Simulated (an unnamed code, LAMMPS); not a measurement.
# Molecular dynamics of glassy B2O3 (85 atoms), part 2 of 2

Aim: follow glassy B2O3 (85 atoms) for a short time with forces from DFT, then look at structure and electrons in the last frame.

unnamed code; Kohn-Sham DFT, PBE, PAW (set soft_2), plane waves.

The cell: 34 B and 51 O. The quench rate of 10 K/ps far exceeds what a furnace or splat quench reaches. The starting topology of bonds comes from the classical model. Only the Γ point is sampled, in a cell whose shortest periodic width is 10 Å.

So far, density (g/cm³): step 5 (local order late in the run) 1.8.

## Step 6: Single point at the last frame (continued)

Valence density in the ac plane at fractional y = 0.181, with atoms of B and O within 0.2 Å of it. It is the smooth field of the valence electrons, not physical close to the nuclei.

Ten steps, logarithmic in the rise over the least value, from '_' (0.0 e/Å³) to '@' (6.5 e/Å³), each cell a mean:
```
________________....--======--........--======++==::..____
______________....::--==++==--::..::--++++++====--::______
______________....::--++####**==----++****++==--::..______
________________....==##@@@@%%**====++****==--::........__
....______________..--**@@@@%%**==========--......::------
==::....____________::==****++======--::::......::==**##**
**==------::..________..::::::--====--::........--**@@@@@@
**==++**##++--................--====--::......::--**%%@@%%
====**@@@@%%++--::::::::..__..::----::........::--++******
::==**@@@@%%**==------::..__....::::::........::::--------
..::==**##**++======--::..______....::::........::::::::..
__..::--====++++==--::..________..::----::......::::::::..
______..--++####**--..__________::==++++==::......::::::..
______..==##@@@@##==..________..::==****==--............__
______::==##@@@@##==..________..::==++++++--::::..________
____..::==**####++--..____..::--====++======--::..________
____::--==++++==--..______::==**##**++======--::..________
__..::========--..______..--++%%%%##++--::::::....________
__..::==++++==::..______..::==####**==::......____________
____..--====--..______..::::--====--::..__________________
____....::::....____..--====----::..________........______
________....______..--++####++--..________..::----::..____
__________________..--**%%%%**--..______..::======--..____
__________________..--++####++::..____..::==++++==--..____
```
Columns run along a (10.3 Å), rows up along c (10.3 Å). Atoms in or near the plane, at fractional coordinates: B at (0.76, 0.95), B at (0.66, 0.34), B at (0.17, 0.28), O at (0.45, 0.83), O at (0.23, 0.41), O at (0.94, 0.70), O at (0.14, 0.61).

Electrostatic potential energy in the ac plane at fractional y = 0.181, with atoms of B and O within 0.2 Å of it. With pseudopotentials it is smooth inside the atoms' cores, unlike the true potential.

Ten even steps from '0' (-42 eV) to '9' (8 eV), each cell a mean:
```
99999999987678999998500179999
99999999986568999998500178999
99999999987643688886654689999
99999999998500166776788899999
99999999999610242378999999999
99999999999976753478999999646
68899999999999987789999997100
67766899999999999999999886101
87510289999999999999998877667
98610166789999999999998877889
99864520379999999999999988999
99998610279999999999999999999
99999743689999999988999999999
99999400399999999876899999999
99998400499999999732489999999
99876435899999998500179999999
99850027899999965521479999999
99850016899999832477899999999
99975468999999854799999999999
99998889999999888999999999999
99999999999988899999999999999
99999999999744799999999999999
99999999999622699999988889999
99999999998755899999865689999
```
Columns run along a (10.3 Å; values clipped at the 3rd and 97th percentile), rows up along c (10.3 Å). Atoms in or near the plane, at fractional coordinates: B at (0.76, 0.95), B at (0.66, 0.34), B at (0.17, 0.28), O at (0.45, 0.83), O at (0.23, 0.41), O at (0.94, 0.70), O at (0.14, 0.61).

Mean Löwdin charges: B +0.68, O -0.38 e (they miss 0.95 % of the electrons, so they add up to more than the cell's charge). The largest share in the top eV of filled states is O p (97 % of the projected weight), and in the lowest eV of empty states B p (70 % of the projected weight).

Local excerpt of 12 atoms (numbers count through the whole input) about O51, which bears the longest force; x, y, z are measured from there.

| atom | x | y | z | distance (Å) | bonds | Löwdin charge (e) | Fx | Fy | Fz (eV/Å) |
| --- | --- | --- | --- | --- | --- | --- | --- | --- | --- |
| O51 | 0.00 | 0.00 | 0.00 | 0.00 | 2 | -0.38 | 4.00 | 1.99 | -0.39 |
| B25 | -1.03 | -0.85 | 0.02 | 1.34 | 3 | 0.64 | -0.27 | -1.45 | 0.24 |
| B12 | 1.27 | 0.57 | -0.50 | 1.48 | 3 | 0.65 | -1.00 | -0.43 | 0.83 |
| O66 | -2.03 | -0.61 | -0.85 | 2.28 | 2 | -0.36 | 0.57 | -0.66 | 0.12 |
| O84 | -1.01 | -1.94 | 0.92 | 2.37 | 2 | -0.38 | 0.44 | 0.19 | -0.42 |
| O61 | 1.64 | 0.28 | -1.77 | 2.43 | 2 | -0.35 | 1.05 | -0.56 | -0.02 |
| O60 | 2.08 | 1.43 | 0.30 | 2.55 | 2 | -0.39 | -2.79 | -0.25 | -0.46 |
| O38 | 0.57 | 0.09 | 2.73 | 2.79 | 2 | -0.36 | -0.01 | -0.22 | -0.56 |
| B21 | -1.75 | 1.84 | 1.16 | 2.79 | 3 | 0.67 | 0.42 | 0.44 | 1.62 |
| O40 | -1.71 | 2.31 | -0.08 | 2.88 | 2 | -0.36 | 1.48 | 0.80 | -2.51 |
| O47 | -0.64 | 2.02 | 1.97 | 2.89 | 2 | -0.38 | -1.05 | -0.63 | -0.24 |
| B7 | -0.70 | 2.62 | -1.03 | 2.90 | 3 | 0.68 | -2.10 | 0.22 | -1.91 |

The column of bonds counts only the pairs O-B within 1.83 Å; other neighbours, such as metal atoms beside each other in a compound, aren't counted, and periodic images can show an atom twice.

## Step 7: Outcome

```
mean temperature, second half                                : 572 K
temperature swing, second half                               : 36.65 K
slope of the conserved energy against time, by least squares : -0.1935 meV/atom/ps
free energy per atom                                         : -403.5745 eV/atom
pressure                                                     : -4.706 GPa
r.m.s. force component                                       : 1.17 eV/Å
gap (highest filled to lowest empty level)             : 4.627 eV
wall time of the 3 DFT runs                                  : 30 min
```

**Reading.** Over the second half of 488 fs the temperature averages 572 K with swings of 37 K r.m.s. The conserved energy stays within 0.29 meV/atom, peak to peak. The run spans 0.49 ps, too short for its means to be equilibrium values. With the cutoffs above, all B atoms have 3 and all O atoms have 2 bonded neighbours. 100 % of the oxygens bridge two formers (B) and 0 % are non-bridging. Between filled and empty levels lie 4.63 eV (at Γ alone); a semilocal functional tends to put such gaps too low. In a disordered cell it changes from sample to sample, and tail or defect levels can set it.

What to keep in mind: The network of bonds at the start is that of the classical potential that made the cell; DFT moved the atoms only locally, and no bond changed. The pressure of -4.7 GPa is that of one thermal frame at a volume set beforehand, without the kinetic term.

Calculation beside experiment:

| quantity | measured | this cell | difference | method of the measurement |
| --- | --- | --- | --- | --- |
| nearest B–O distance | 1.35 Å | 1.39 Å | +3.0 % | in situ X-ray diffraction |

The cell differs from the measured distances by up to 3.0 %. Distances of this cell are positions of the first main peak of g(r), or bond means where the peak is narrow; means over all bonds within a cutoff lie farther out for broad shells. The network comes from the model that made the cell; DFT moved the atoms only locally, and no bond changed.

Wall times in the study that this comes from, which may hold more runs than are used here (B2O3, 85 atoms), on shared hosts:

| program | run | level | k-mesh | cutoff | hardware | wall time |
| --- | --- | --- | --- | --- | --- | --- |
| unnamed code | SCF | PBE | 1×1×1 | 420 eV | 4 threads of Arm Neoverse V2 | 6.6 s |
| unnamed code | dynamics of 488 steps | PBE | 1×1×1 | 420 eV | 4 threads of Arm Neoverse V2 | 29 min |
| unnamed code | SCF and DOS | PBE | 1×1×1 | 420 eV | 4 threads of Arm Neoverse V2 | 12 s |

[Logs are printed without paths, hosts, clocks, repeated set-up lines and the standing remarks that a program may print on its own settings, such as how far it seeks lower states.]

[Hosts, paths, dates, database ids (printed as entryN), source tags and the programs' standing remarks are cut or masked in the printed files.]
